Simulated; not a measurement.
## Magnetic state of Au/1 ML Co on Au(111), hcp site, 2 substrate layers from several starts

Aim: find out whether Au/1 ML Co on Au(111), hcp site, 2 substrate layers carries moments, and which collinear order costs least.

Method: PBE; plane-wave spin-polarised DFT, collinear, PAW, relaxation of atoms; PAW set soft_1.

Report form: the programs' logs are mostly left out.

In doubt: warnings of the run leave room for a lower electronic state (step 5), so energies may not be the lowest and differences between runs may mislead.

## 1. The structure

The cell holds 4 atoms: 3 Au and 1 Co. Its edges and angles: a = 2.878 Å, b = 2.878 Å, c = 20.578 Å, α = 90.0°, β = 90.0°, γ = 120.0°. pseudomorphic film on the measured substrate lattice, hard-sphere layer spacings, unrelaxed, 14 A of vacuum. Vacuum lies along c.

## 2. A first, coarse relaxation

The atoms that the input leaves free are moved downhill until their forces fall under the threshold; the cell stays fixed.

input.yaml reads:

```yaml
crystal:
  lattice:
    - [2.877925, 0.0, 0.0]
    - [-1.438962, 2.492356, 0.0]
    - [0.0, 0.0, 20.578149]
  atoms:
    - { symbol: Au, position: [0.0, 0.0, 0.340167] }
    - { symbol: Au, position: [0.666667, 0.333333, 0.454356] }
    - { symbol: Co, position: [0.0, 0.0, 0.557095], spin: 2.0 }
    - { symbol: Au, position: [0.666667, 0.333333, 0.659833] }
magnetization:
  spin_polarized: true
kpoints:
  mp_grid: { grid: [10, 10, 1] }
hamiltonian:
  xc: pbe
  pseudopotentials: { kind: paw, paw: { folder: soft_1 } }
scf:
  occupations: { method: fermi_dirac, width: 0.15 }
  lower_state_search: "off"
relax:
  adjacent_minimum: "off"
  f_tol: 0.05
  max_steps: 40
```

Run with:

```console
$ dft run input.yaml --threads 4 --pin off --max-ram 8192MiB --backend cpu --events-out ev --progress --plain --runs-dir out
```

Run time: 22 s. Hardware: 4 threads of Intel Xeon Platinum 8223CL at 3.00GHz (Skylake/Cascade Lake), shared host; peak memory 0.61 GiB; 57 s of CPU time.

The steps of the relaxation:

```tsv
step	energy less that of the first step (eV)	largest force component (eV/Å)
1	0.0000	0.6920
2	-0.0567	0.2330
3	-0.0629	0.0088
4	-0.0629	0.0089
```

The run keeps the 6 symmetry operations that it works with, so distortions that break them were not tested.

The atoms that moved most (Å):

```tsv
atom	dx	dy	dz	length
Au1	0.000	0.000	-0.161	0.161
Au4	0.000	0.000	0.060	0.060
Au2	0.000	0.000	0.051	0.051
Co3	0.000	0.000	0.049	0.049
```

Final coordinates:

```xyz
4
Lattice="2.8779 0.0000 0.0000 -1.4390 2.4924 0.0000 0.0000 0.0000 20.5781" Properties=species:S:1:pos:R:3
Au    0.0000    0.0000    6.8393
Au    1.4390    0.8308    9.4010
Co    0.0000    0.0000   11.5132
Au    1.4390    0.8308   13.6385
```

The relaxation ends 16 meV an atom lower, with a largest force component of 0.0089 eV/Å.

## 3. Relaxing the structure

The relaxation goes on from the geometry reached so far.

input.yaml, the sections that differ from step 2:

```yaml
crystal:
  lattice:
    - [2.87792491, -2.9e-07, 0.0]
    - [-1.4389622, 2.49235622, 0.0]
    - [0.0, 0.0, 20.578149]
  atoms:
    - { symbol: Au, position: [0.0, 0.0, 0.33235588] }
    - { symbol: Au, position: [0.66666667, 0.33333333, 0.45684179] }
    - { symbol: Co, position: [0.0, 0.0, 0.55948688], spin: 2.0 }
    - { symbol: Au, position: [0.66666667, 0.33333333, 0.66276645] }
kpoints:
  mp_grid: { grid: [16, 16, 1] }
relax:
  adjacent_minimum: "off"
  f_tol: 0.01
  max_steps: 60
# magnetization, hamiltonian, scf: as in step 2
```

The job ended after 37 s (4 threads; peak memory 0.71 GiB; 2.3 min of CPU time).

Step by step:

```tsv
step	energy less that of the first step (eV)	largest force component (eV/Å)
1	0.0000	0.0541
2	0.0001	0.0513
3	0.0000	0.0540
4	0.0001	0.0512
5	-0.0005	0.0003
```

Relaxation steps 2, 4 were tried and not accepted.

Forces are held to the 6 operations that the run works with; a distortion that breaks them can't arise in this run.

The atoms that moved most (Å):

```tsv
atom	dx	dy	dz	length
Au1	0.000	0.000	0.014	0.014
Au4	0.000	0.000	-0.006	0.006
Au2	0.000	0.000	-0.006	0.006
```

The relaxed structure:

```xyz
4
Lattice="2.8779 0.0000 0.0000 -1.4390 2.4924 0.0000 0.0000 0.0000 20.5781" Properties=species:S:1:pos:R:3
Au    0.0000    0.0000    6.8532
Au    1.4390    0.8308    9.3954
Co    0.0000    0.0000   11.5107
Au    1.4390    0.8308   13.6327
```

## 4. Run 1 (ferro +)

A self-consistent run from these starting moments shows which magnetic state they lead to.

All moments start parallel, the simplest order.

input.yaml, the sections that differ from step 3:

```yaml
crystal:
  lattice:
    - [2.87792491, -2.9e-07, 0.0]
    - [-1.4389622, 2.49235622, 0.0]
    - [0.0, 0.0, 20.578149]
  atoms:
    - { symbol: Au, position: [0.0, 0.0, 0.33303085] }
    - { symbol: Au, position: [0.66666667, 0.33333333, 0.45656933] }
    - { symbol: Co, position: [0.0, 0.0, 0.55936469], spin: 2.0 }
    - { symbol: Au, position: [0.66666667, 0.33333333, 0.66248613] }
scf:
  occupations: { method: fermi_dirac, width: 0.15 }
checkpoint:
  write: ground.run
  compress: false
  write_wavefunctions: false
  write_every: 100000
# magnetization, kpoints, hamiltonian: as in step 3
# relax: removed
```

Elapsed: 11 s, on 4 threads; peak memory 0.68 GiB; 42 s of CPU time.

Site moment by atom:

```tsv
atom	site moment (μB)
Au1	0.00
Au2	0.03
Co3	1.95
Au4	0.03
```

The run ends ferromagnetic, with moments up to 1.95 μB.

## 5. Start 2: antiferro q=(0,1/2,0) +−

Wavevectors q are in fractions of the reciprocal vectors of the first cell as typed.

Now an order with opposed moments, at the same cutoff and smearing.

The cell is doubled to 8 atoms to hold this order.

input.yaml, the sections that differ from step 4:

```yaml
crystal:
  lattice:
    - [2.87792491, -2.9e-07, 0.0]
    - [-2.8779244, 4.98471244, 0.0]
    - [0.0, 0.0, 20.578149]
  atoms:
    - { symbol: Au, position: [0.0, 0.0, 0.33303085] }
    - { symbol: Au, position: [0.0, 0.5, 0.33303085] }
    - { symbol: Au, position: [0.66666667, 0.166666665, 0.45656933] }
    - { symbol: Au, position: [0.66666667, 0.666666665, 0.45656933] }
    - { symbol: Co, position: [0.0, 0.0, 0.55936469], spin: 2.0 }
    - { symbol: Co, position: [0.0, 0.5, 0.55936469], spin: -2.0 }
    - { symbol: Au, position: [0.66666667, 0.166666665, 0.66248613] }
    - { symbol: Au, position: [0.66666667, 0.666666665, 0.66248613] }
kpoints:
  mp_grid: { grid: [16, 8, 1] }
# magnetization, hamiltonian, scf, checkpoint: as in step 4
```

The job ended after 42 s (4 threads; peak memory 1.7 GiB).

Site moment by atom:

```tsv
atom	site moment (μB)
Au1	-0.01
Au2	0.01
Au3	0.01
Au4	-0.01
Co5	1.82
Co6	-1.82
Au7	0.01
Au8	-0.01
```

The run ends antiferromagnetic, with moments up to 1.82 μB, 35.4 meV an atom above the first run in free energy.

## 6. Energies of the orders

Lowest of the starts tried; no proof of the ground state. Ranking, by row:

```tsv
typed order	final state	order kept	energy over the lowest (meV an atom)	energy (meV a magnetic atom)	largest moment (μB)	net moment (μB a cell)	atoms
ferro +	ferromagnetic	yes	0	0	1.948	1.954	4
antiferro q=(0,1/2,0) +-	antiferromagnetic	yes	35.45	141.8	1.821	0	8
```

## 7. What came out

```
lowest state found                : ferromagnetic (typed ferro +)
largest site moment in that state : 1.95 μB
net moment a cell in that state   : 1.95 μB
next state                        : antiferromagnetic, 142 meV a magnetic atom higher
```

**Reading.** Of the runs that finished, the ferromagnetic state from the start «ferro +» lies lowest, with moments up to 1.95 μB, 142 meV a magnetic atom below the next, an antiferromagnetic state. These are free energies at a smearing of 0.15 eV; extrapolated to zero width the step to the next state is 171 meV a magnetic atom.

To bear in mind: Only free energies at a smearing of 0.15 eV are compared; with states at the Fermi level the differences shift at zero width. Only 2 distinct end states were reached, which is no proof of the ground state: further patterns and wavevectors are not in the ranking.

[Logs and program files are shortened in this print: banners, set-up blocks, solver, clock and traceback lines can be left out without a mark of their own.]

[Logs are printed without paths, hosts, clocks, repeated set-up lines and the standing remarks that a program may print on its own settings, such as how far it seeks lower states.]

[Hosts, paths, dates, database ids (printed as entryN), source tags and the programs' standing remarks are cut or masked in the printed files.]

[Where a cell is said to come from a database of computed structures, the database is the Materials Project.]
